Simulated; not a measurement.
# Lattice dynamics of SnGe (model cell, started as NiAs type), part 2 of 2

How does SnGe (model cell, started as NiAs type) vibrate, and is this structure a minimum?

DFT PBEsol, scalar-relativistic, plane waves, PAW; PAW set soft_1.

So far. Step 4 (Relaxing to small forces for the phonons): The forces vanish by symmetry and the pressure is -0.001 GPa, within the tolerances set. The cell now holds 23.94 Å³/atom. The relaxed cell has a = 4.115, c = 6.530 Å (conventional setting).

The structure was built from a prototype and need not be the compound's stable phase.

**5. Linear response at the zone centre**

The zone centre comes first: it holds the modes that light can see, as far as symmetry allows. No field response is asked, since the mesh shows no gap.

input.yaml

```yaml
crystal:
  lattice:
    - [4.114802511, 0.0, 0.0]
    - [-2.0574012555, 3.5635235061, 0.0]
    - [0.0, 0.0, 6.5301797551]
  atoms:
    - { symbol: Ge, position: [0.0, 0.0, 0.0] }
    - { symbol: Ge, position: [0.0, 0.0, 0.5] }
    - { symbol: Sn, position: [0.3333333333, 0.6666666667, 0.25] }
    - { symbol: Sn, position: [0.6666666667, 0.3333333333, 0.75] }
kpoints:
  mp_grid: { grid: [12, 12, 8] }
hamiltonian:
  xc: pbesol
  pseudopotentials: { kind: paw, paw: { folder: soft_1 }, xc_functional: pbe }
scf:
  occupations: { method: methfessel_paxton, width: 0.2 }
output:
  eigenvalues: true
phonons:
  method: dfpt
```

The run is started by

```bash
dft run input.yaml --threads 4 --pin off --max-ram 10240MiB --backend cpu --events-out ev --progress --plain --runs-dir out
```

Numbers of over 12 decimals in the logs are rounded to 6 here.

The program printed:

```text
[...]
Crystal: 4 atoms, lattice volume = 95.753 Å³
Basis set: ecut = 420 eV, 1833 PW (Γ), exchange–correlation on 60×60×96 points (8 copies of the dense FFT grid, shifted against one another)
Bands: 34, of which v1, the nominal top of the filled ones, is band 28 counted from 1 (27 counted from 0)
Symmetry: 24 space group operations
k-points: 320 of 1152 (irreducible under 2 space group operations, time reversal used)
[...]
SCF iter   1: F=—  HF=-20406.204856 eV  |F-HF|=—  |Δ(HF+E_count)|=         —  Δρ=1.70e-2  dr2=3.27e-1  ethr=3.10e-3  ⟨swp⟩=6.3  Hψ=43353  notcnv=0
[...]
SCF iter  11: F=-20406.125831 eV  HF=-20406.125831 eV  |F-HF|=3.64e-12  |Δ(HF+E_count)|=  3.64e-11  S|Δr|=    0.00e0  Δρ=4.37e-8  dr2=2.25e-12  ethr=1.00e-12  ⟨swp⟩=10.3  Hψ=57851  notcnv=0
SCF 1 converged in 11 iterations: F = -20406.125831 eV  dr2 = 2.25e-12
[...]
DFPT response loops at Γ: preconditioner auto → Kerker (q_TF=auto, 2.495 Å⁻¹) (partly filled bands, converged f_vac=0.001); β = 1.00, the filter's whole step (`scf.mixing.beta` (0.50) is not read by the response loops under this deck's `scf.mixing.preconditioner`; to damp them name `kerker` or `kerker_dos`, under which they read `scf.mixing.beta`, and type it under 1.00, their step now; both keys bind the ground state too); Broyden in place of MSR1
SCF converged after 11 iterations
[...]
Free energy (F): -20406.125831 eV
[...]
Internal energy: -20406.127005 eV  (E = F + TS)
E sigma→0 (E₀):  -20406.126125 eV
Entropy (-TS):   0.001173 eV (0.293 meV/atom)
Fermi energy:    10.155927 eV
[...]
--- Band table (eV; the first three rows and the last of 320) ---
  k-point 0: bands = [... 24 lower, 9.4854, 9.4854, 11.1797, 11.4348, 11.4348, 11.9075, 11.9075, 12.2103, ... 2 higher]
  k-point 1: bands = [... 24 lower, 9.5289, 9.5289, 10.9428, 11.2182, 11.2182, 11.9525, 12.1079, 12.1079, ... 2 higher]
  k-point 2: bands = [... 24 lower, 9.6577, 9.6577, 10.6295, 10.8551, 10.8551, 11.5102, 12.4459, 12.4459, ... 2 higher]
  k-point 319: bands = [... 24 lower, 6.3232, 6.3232, 8.7008, 8.7008, 11.5469, 11.5469, 12.8096, 12.8096, ... 2 higher]
--- Phonons (Γ-DFPT): 4 representative perturbations + reference, on 320 of 1152 k-points (Σ response iterations 12) ---
  k mesh reduced under 2 symmetry operations, with k and −k counted as one. Each operation leaves every solved perturbation unchanged. A smaller set is not used because it would not reduce the number of displacements times k-points to solve
  ASR residual: 9.153e-5 → 0.000e0 eV/Å²; symmetrization residual: 1.088e-4 eV/Å²
  ASR residual per site (eV/Å²): 9.15e-5 9.15e-5 3.29e-5 3.29e-5
  Γ frequencies (cm⁻¹): 0.00 0.00 0.00 87.81 87.81 100.12 100.12 103.19 115.11 137.55 146.76 146.76
  non-analytic LO–TO correction: not included (Born effective charges unavailable; polar crystals: no LO–TO splitting at Γ)
```

Wall time 1.8 min (4 threads of AMD EPYC 7R13 (Zen 3), shared host); peak memory 3.3 GiB.

In the SCF lines HF is the Harris–Foulkes energy and dr2 the Hartree energy of the density residual, in eV; the loop may stop once dr2 is under the threshold and the program's other checks hold. Hψ counts applications of the Hamiltonian.

This step gave:

| Property | Result |
| --- | --- |
| sum-rule residual before enforcement | 9.15e-5 eV/Å² |
| point group | 6/mmm |
| highest optical mode at the zone centre (no LO-TO term) | 146.8 cm⁻¹ |
| lowest optical zone-centre mode | 87.81 cm⁻¹ |

Patterns of degenerate modes are one choice out of their space. The modes at Γ (shares of kinetic energy by element, %):

```tsv
mode	frequency (cm⁻¹)	symmetry	Ge %	Sn %
1	0.0	acoustic	38	62
2	0.0	acoustic	38	62
3	0.0	acoustic	38	62
4	87.8	E2u	100	0
5	87.8	E2u	100	0
6	100.1	E2g	0	100
7	100.1	E2g	0	100
8	103.2	A2u	62	38
9	115.1	B1g	0	100
10	137.6	B2u	100	0
11	146.8	E1u	62	38
12	146.8	E1u	62	38
```

Displacements in mode 5 (87.8 cm⁻¹), the largest set to 1:
```
Ge1  1.00  0.75  0.00
Ge2 -1.00 -0.75  0.00
Sn3  0.00  0.00  0.00
Sn4  0.00  0.00  0.00
```

Displacements in mode 10 (137.6 cm⁻¹), the largest set to 1:
```
Ge1  0.00  0.00  1.00
Ge2  0.00  0.00 -1.00
Sn3  0.00  0.00  0.00
Sn4  0.00  0.00  0.00
```

Before it was imposed, the acoustic sum rule was missed by 9.2e-5 eV/Å². Small misses are needed for a sound result but don't prove that mesh and cutoff are converged. The lowest optical mode is real, 87.8 cm⁻¹.

**6. The dispersion**

Stability and thermal properties need the whole zone. Linear response on a 3×3×2 q mesh gives force constants as far as a supercell of that size would.

Changes to input.yaml since step 5:

```diff
@@ -21 +21,9 @@
   method: dfpt
+  qmesh: [3, 3, 2]
+  temperatures: { t_max: 1000, t_step: 50 }
+  qpath:
+    path:
+      - [[0.0, 0.0, 0.0], [0.5, 0.0, 0.0], [0.33333333, 0.33333333, 0.0], [0.0, 0.0, 0.0], [0.0, 0.0, 0.5], [0.5, 0.0, 0.5], [0.33333333, 0.33333333, 0.5], [0.0, 0.0, 0.5]]
+      - [[0.5, 0.0, 0.5], [0.5, 0.0, 0.0]]
+      - [[0.33333333, 0.33333333, 0.5], [0.33333333, 0.33333333, 0.0]]
+    npoints: 10
```

The program printed:

```text
Warning: phonons: the dynamical matrix that this run interpolates holds no multipole term above the dipole-dipole one, and a site of this crystal is no centre of inversion, so its interpolated transverse optical and acoustic branches and sound speeds can stay off near Gamma, and the density of states and the thermodynamics with them. What a run solves at a wave vector of phonons.qpoints, Gamma apart, where the deck admits one, is free of this, and under fd what a larger phonons.supercell samples
[...]
Crystal: 4 atoms, lattice volume = 95.753 Å³
Basis set: ecut = 420 eV, 1833 PW (Γ), exchange–correlation on 60×60×96 points (8 copies of the dense FFT grid, shifted against one another)
Bands: 34, of which v1, the nominal top of the filled ones, is band 28 counted from 1 (27 counted from 0)
Symmetry: 24 space group operations
k-points: 95 of 1152
[...]
SCF iter   1: F=—  HF=-20406.204871 eV  |F-HF|=—  |Δ(HF+E_count)|=         —  Δρ=1.70e-2  dr2=3.27e-1  ethr=3.10e-3  ⟨swp⟩=6.2  Hψ=12832  notcnv=0  defer=1
[...]
SCF iter  11: F=-20406.125831 eV  HF=-20406.125831 eV  |F-HF|=0.00e0  |Δ(HF+E_count)|=  2.91e-11  S|Δr|=    0.00e0  Δρ=4.37e-8  dr2=2.26e-12  ethr=1.00e-12  ⟨swp⟩=10.2  Hψ=17023  notcnv=0
SCF 1 converged in 11 iterations: F = -20406.125831 eV  dr2 = 2.26e-12
[...]
SCF iter   8: F=-20406.125831 eV  HF=-20406.125831 eV  |F-HF|=3.64e-12  |Δ(HF+E_count)|=  1.09e-11  S|Δr|=    0.00e0  Δρ=4.64e-8  dr2=1.49e-12  ethr=1.00e-12  ⟨swp⟩=2.9  Hψ=6449  notcnv=0
SCF 2 converged in 8 iterations: F = -20406.125831 eV  dr2 = 1.49e-12
[...]
phonons: the bands overlap, so this run is a metal and interpolates without the dipole-dipole term. If the crystal is really an insulator or semiconductor, its LO-TO splitting is missing
NSCF: frozen V_eff on 95 k-points
[...]
DFPT response loops at q = (0, 0, 0) (fractional): preconditioner auto → Kerker (q_TF=auto, 2.495 Å⁻¹) (partly filled bands, converged f_vac=0.001); β = 1.00, the filter's whole step (`scf.mixing.beta` (0.50) is not read by the response loops under this deck's `scf.mixing.preconditioner`; to damp them name `kerker` or `kerker_dos`, under which they read `scf.mixing.beta`, and type it under 1.00, their step now; both keys bind the ground state too); Broyden in place of MSR1
[...]
SCF converged after 11 iterations
[...]
Free energy (F): -20406.125831 eV
[...]
Internal energy: -20406.127005 eV  (E = F + TS)
E sigma→0 (E₀):  -20406.126125 eV
Entropy (-TS):   0.001173 eV (0.293 meV/atom)
Fermi energy:    10.155927 eV
[...]
--- Band table (eV; the first three rows and the last of 95) ---
  k-point 0: bands = [... 24 lower, 9.4854, 9.4854, 11.1797, 11.4348, 11.4348, 11.9075, 11.9075, 12.2103, ... 2 higher]
  k-point 1: bands = [... 24 lower, 9.5289, 9.5289, 10.9428, 11.2182, 11.2182, 11.9525, 12.1079, 12.1079, ... 2 higher]
  k-point 2: bands = [... 24 lower, 9.6577, 9.6577, 10.6295, 10.8551, 10.8551, 11.5102, 12.4459, 12.4459, ... 2 higher]
  k-point 94: bands = [... 24 lower, 5.6901, 5.6901, 9.2032, 9.2032, 11.4275, 11.4275, 12.1489, 12.1489, ... 2 higher]
--- Phonons (Γ-DFPT): 4 representative perturbations + reference (Σ response iterations 13) ---
  ASR residual: 4.806e-5 → 0.000e0 eV/Å²; symmetrization residual: 6.948e-6 eV/Å²
  ASR residual per site (eV/Å²): 4.04e-5 4.04e-5 4.81e-5 4.81e-5
[...]
--- Phonons (arbitrary-q DFPT): 6 irreducible q on the 3×3×2 mesh ---
  q = [0.0000, 0.0000, 0.0000] (star 1, of the zone-centre solve; hermiticity 3.50e-6, symmetrization 1.25e-11): -0.00 -0.00 0.00 87.81 87.81 100.12 100.12 103.19 115.11 137.55 146.76 146.76
  q = [0.0000, 0.0000, -0.5000] (star 1, 4 solved perturbations in 761 linear systems a pass and spin channel, the states on 320 of 1152 k-point pairs; hermiticity 3.86e-6, symmetrization 7.07e-11): 48.91 48.91 48.91 48.91 82.96 82.96 94.66 94.66 121.84 121.84 121.84 121.84
[...]
sum rule: each row above includes the acoustic sum rule's correction from the zone centre's row sums; it moved no ω² by more than (0.39 cm⁻¹)²
  mesh force constants: q→R imaginary residual 1.31e-16; ASR residual 4.806e-5 → 0.000e0 eV/Å²; symmetrization residual 4.885e-15 eV/Å²
  interpolated dispersion: 93 rows × 12 modes
  density of states and harmonic sums: on the 18×18×10 q-mesh, interpolated from the force constants of a 3×3×2 supercell (no non-analytic term)
  largest difference from the sums on the solved wave vectors: F 4.57e-2 eV, S 6.00e-5 and C_V 1.43e-5 eV/K
  zero-point energy: 0.071461 eV/cell   skipped modes (ω ≤ 0): 3   left out of the sums: 7.72e-5 of the cell's modes: C_V's classical limit lies that fraction below 3 k_B per atom; for a crystal, a wire or a layer, F and S can be off by more, and a phonons.interpolated_qmesh denser along its periods is the remedy for the sampling
```

Run time: 14 min. Hardware: 4 threads; peak memory 4.7 GiB; 55 min of CPU time.

Numbers from this step:

* sum-rule residual before enforcement: 4.81e-5 eV/Å²
* lowest frequency on the path: 0 cm⁻¹
* highest frequency on the path or at a solved wavevector: 159.0 cm⁻¹
* mean frequency: 96.1 cm⁻¹
* Debye temperature (second moment): 194 K
* logarithmic mean frequency: 85 cm⁻¹
* lowest mode on the q mesh (acoustic modes at Γ apart): 24.71 cm⁻¹
* zero-point energy per atom: 17.87 meV
* heat capacity at 300 K: 24.43 J/(mol atoms K)
* vibrational entropy at 300 K: 47.59 J/(mol atoms K)

Frequencies (cm⁻¹) solved at each irreducible wavevector; negative means imaginary. Frequencies by wavevector, by row:

```tsv
q in reciprocal lattice units	star	mode 1	mode 2	mode 3	mode 4	mode 10	mode 11	mode 12
0 0 0	1	0	0	0	87.8	137.6	146.8	146.8
0 0 -0.5	1	48.9	48.9	48.9	48.9	121.8	121.8	121.8
0 0.3333 0	6	26.4	40.1	54.6	71.2	141.4	154.1	156
0 0.3333 -0.5	6	29.5	29.5	59.9	59.9	135	147.2	147.2
0.3333 0.3333 0	2	24.7	61.1	61.1	69.4	139.1	139.1	159
0.3333 0.3333 -0.5	2	41.6	41.6	44.1	44.1	137.4	155.1	155.1
```

Interpolated from a 3×3×2 q mesh. The phonon branches at the labelled points (cm⁻¹):

```tsv
point	branch 1	branch 2	branch 3	branch 4	branch 9	branch 10	branch 11	branch 12
Γ	0	0	0	88	115	138	147	147
halfway	24	42	66	73	132	137	153	153
M	26	29	37	73	123	151	155	158
halfway	32	44	51	72	130	149	149	158
K	25	61	61	69	138	139	139	159
halfway	39	49	66	66	134	142	146	156
Γ	0	0	0	88	115	138	147	147
halfway	23	23	44	74	108	125	139	139
A	49	49	49	49	122	122	122	122
halfway	28	28	57	57	131	131	142	142
L	51	51	62	62	139	139	146	146
halfway	40	40	57	57	140	140	151	151
H	42	42	44	44	137	137	155	155
halfway	22	22	61	61	136	136	144	144
A	49	49	49	49	122	122	122	122
jump to L	51	51	62	62	139	139	146	146
halfway	40	40	44	70	128	148	151	155
M	26	29	37	73	123	151	155	158
jump to H	42	42	44	44	137	137	155	155
halfway	29	50	50	62	126	150	150	153
K	25	61	61	69	138	139	139	159
```

The phonon density of states has structure finer than the step of the table below, so its rows give means over 5 cm⁻¹, whole bins alone (the curve runs from 1 to 159 cm⁻¹). Peaks (cm⁻¹: height): 41.0: 0.0927, 55.0: 0.0929, 71.0: 0.124, 91.0: 0.167, 141.0: 0.180, 151.0: 0.174.

Tetrahedra on a 18×18×10 mesh, mean over bins of 2 cm-1. Interpolated from a 3×3×2 q mesh. The phonon density of states by wavenumber; means over each step:

```tsv
wavenumber (cm⁻¹)	phonon density of states (1/cm⁻¹/cell)
5	4.1e-4
10	0.00195
15	0.00531
20	0.0245
25	0.0600
30	0.0825
35	0.0809
40	0.0862
45	0.0598
50	0.0630
55	0.0867
60	0.0684
65	0.0669
70	0.0991
75	0.0821
80	0.0811
85	0.0927
90	0.125
95	0.0780
100	0.0496
105	0.0483
110	0.0616
115	0.0743
120	0.0756
125	0.0836
130	0.0855
135	0.110
140	0.141
145	0.143
150	0.160
155	0.103
```

The partial phonon density of states has structure finer than the step of the table below, so its rows give means over 10 cm⁻¹, whole bins alone (the curve runs from -10 to 174 cm⁻¹). Peaks (cm⁻¹: height): Ge 70.9: 0.0545, 149.5: 0.0988; Sn 30.5: 0.0513, 55.9: 0.0474, 90.6: 0.0903, 150.7: 0.0589.

Phonopy on the run's constants, 15x15x9 mesh, Gaussian sigma 2.0 cm-1. Interpolated from a 3×3×2 q mesh. The partial phonon density of states by wavenumber; means over each step; values in 1/cm⁻¹/cell:

```tsv
wavenumber (cm⁻¹)	Ge	Sn
0	6.4e-5	1.1e-4
10	9.7e-4	0.00156
20	0.0114	0.0197
30	0.0279	0.0462
40	0.0305	0.0471
50	0.0275	0.0403
60	0.0311	0.0405
70	0.0440	0.0457
80	0.0346	0.0470
90	0.0351	0.0736
100	0.0248	0.0300
110	0.0317	0.0294
120	0.0448	0.0312
130	0.0584	0.0327
140	0.0857	0.0482
150	0.0897	0.0534
160	0.0216	0.0133
```

Harmonic thermodynamic functions per atom, from the density of states. Interpolated from a 3×3×2 q mesh. Thermodynamic functions, by row:

```tsv
T (K)	F_vib (meV/atom)	S (J/mol-atom/K)	C_V (J/mol-atom/K)
0	17.87	0	0
50	15.98	9.779	13.94
100	7.56	22.11	20.93
200	-24.25	37.8	23.81
300	-68.82	47.59	24.43
400	-122	54.66	24.65
500	-181.6	60.17	24.75
600	-246.4	64.69	24.81
700	-315.4	68.52	24.85
800	-388.2	71.84	24.87
900	-464.2	74.77	24.88
1000	-543.1	77.39	24.89
```

Harmonic mean-square displacement, third of the trace. Interpolated from a 3×3×2 q mesh. Mean square displacements, by row:

```tsv
T (K)	Ge1 U_eq (Å²)	Ge2 U_eq (Å²)	Sn3 U_eq (Å²)	Sn4 U_eq (Å²)
0	0.00291	0.00291	0.00217	0.00217
100	0.00816	0.00816	0.00704	0.00704
300	0.02307	0.02307	0.02026	0.02026
600	0.04585	0.04585	0.04034	0.04034
```

Symmetry leaves 6 wavevectors to solve. The lowest mode among them, the acoustic zeros apart, lies at q = (0.333, 0.333, 0) and is real, 24.7 cm⁻¹.

**7. Isotope substitution, element Ge, natural mass 72.63 amu**

An isotope changes the mass and not the force constants, so no new electronic calculation is needed; the shifts show which modes move this element.

The same force constants with the mass of Ge changed from 72.630 to 75.921 u (phonopy, no LO-TO term). Both lists are sorted by frequency; levels can cross, so a row need not hold one and the same mode. Modes under 3 cm⁻¹ are left out. Isotope shifts, by row, the first 40 of 45 rows:

```tsv
q	rank	natural mass (cm⁻¹)	changed mass (cm⁻¹)
0 0 0	4	87.81	85.88
0 0 0	5	87.81	85.88
0 0 0	6	100.1	100.1
0 0 0	7	100.1	100.1
0 0 0	8	103.2	101.8
0 0 0	9	115.1	115.1
0 0 0	10	137.6	134.5
0 0 0	11	146.8	144.8
0 0 0	12	146.8	144.8
0 0 -0.5	1	48.91	48.38
0 0 -0.5	2	48.91	48.38
0 0 -0.5	3	48.91	48.38
0 0 -0.5	4	48.91	48.38
0 0 -0.5	5	82.96	82.96
0 0 -0.5	6	82.96	82.96
0 0 -0.5	7	94.66	92.59
0 0 -0.5	8	94.66	92.59
0 0 -0.5	9	121.8	120.5
0 0 -0.5	10	121.8	120.5
0 0 -0.5	11	121.8	120.5
0 0 -0.5	12	121.8	120.5
0 0.3333 0	1	26.38	26.14
0 0.3333 0	2	40.12	39.74
0 0.3333 0	3	54.6	54.17
0 0.3333 0	4	71.17	70.17
0 0.3333 0	5	89.3	88.82
0 0.3333 0	6	93.75	91.69
0 0.3333 0	7	94.76	94.12
0 0.3333 0	8	97.97	97.96
0 0.3333 0	9	132.7	130.6
0 0.3333 0	10	141.4	139.3
0 0.3333 0	11	154.1	152.1
0 0.3333 0	12	156	153.8
0 0.3333 -0.5	1	29.48	29.24
0 0.3333 -0.5	2	29.48	29.24
0 0.3333 -0.5	3	59.92	59.36
0 0.3333 -0.5	4	59.92	59.36
0 0.3333 -0.5	5	86.01	85.28
0 0.3333 -0.5	6	86.01	85.28
0 0.3333 -0.5	7	121.2	119.5
```

A mode of this element alone would shift by -2.19 %. The highest zone-centre frequency without the field goes from 146.8 to 144.8 cm⁻¹ (-1.4 %). The product of the frequency ratios over all optical modes at Γ is 0.898; the product rule, (m/m′)^(3k/2) (M′/M)^(3/2) with k = 2 such atoms and M the mass of the cell, gives 0.898.

**8. Isotope substitution, element Sn, natural mass 118.71 amu**

The same for Sn, from 118.71 to 123.91 u.

A mode of this element alone would shift by -2.12 %. The highest zone-centre frequency without the field goes from 146.8 to 145.6 cm⁻¹ (-0.8 %). The product of the frequency ratios over all optical modes at Γ is 0.915; the product rule, (m/m′)^(3k/2) (M′/M)^(3/2) with k = 2 such atoms and M the mass of the cell, gives 0.915.

**9. Results**

| Item | Value |
| --- | --- |
| space group after relaxation (within 0.01 Å) | P6_3/mmc |
| volume per atom | 23.9 Å³ |
| electronic character | no gap on this mesh |
| highest optical mode at the zone centre (no LO-TO term) | 147 cm⁻¹ |
| lowest optical zone-centre mode | 87.8 cm⁻¹ |
| lowest mode on the q mesh (acoustic modes at Γ apart) | 24.7 cm⁻¹ |
| highest frequency on the path or at a solved wavevector | 159 cm⁻¹ |
| zero-point energy per atom | 17.9 meV |
| heat capacity at 300 K | 24.4 J/(mol atoms K) |
| vibrational entropy at 300 K | 47.6 J/(mol atoms K) |
| Debye temperature (second moment) | 194 K |
| imaginary modes on the 3×3×2 q mesh | none |

In words: The structure is a minimum as far as tested: no mode is imaginary at the 6 irreducible wavevectors of the 3×3×2 mesh, and the softest away from the acoustic zeros lies at 25 cm⁻¹. The optical modes at Γ span 88 to 147 cm⁻¹. With no gap, or one that is small against the smearing, the frequencies hang on the k mesh and the smearing, most of all near Kohn anomalies. Spin-orbit coupling is left out, which can matter for the heavy elements here. The PAW files were made for PBE and serve the other functionals too. The starting cell was built on a prototype and not taken from a measurement, so the phase need not exist. These are harmonic frequencies at zero temperature: anharmonic shifts, linewidths and thermal expansion are left out.

[Logs are printed without paths, hosts, clocks, repeated set-up lines and the standing remarks that a program may print on its own settings, such as how far it seeks lower states.]

[Hosts, paths, dates, database ids (printed as entryN), source tags and the programs' standing remarks are cut or masked in the printed files.]
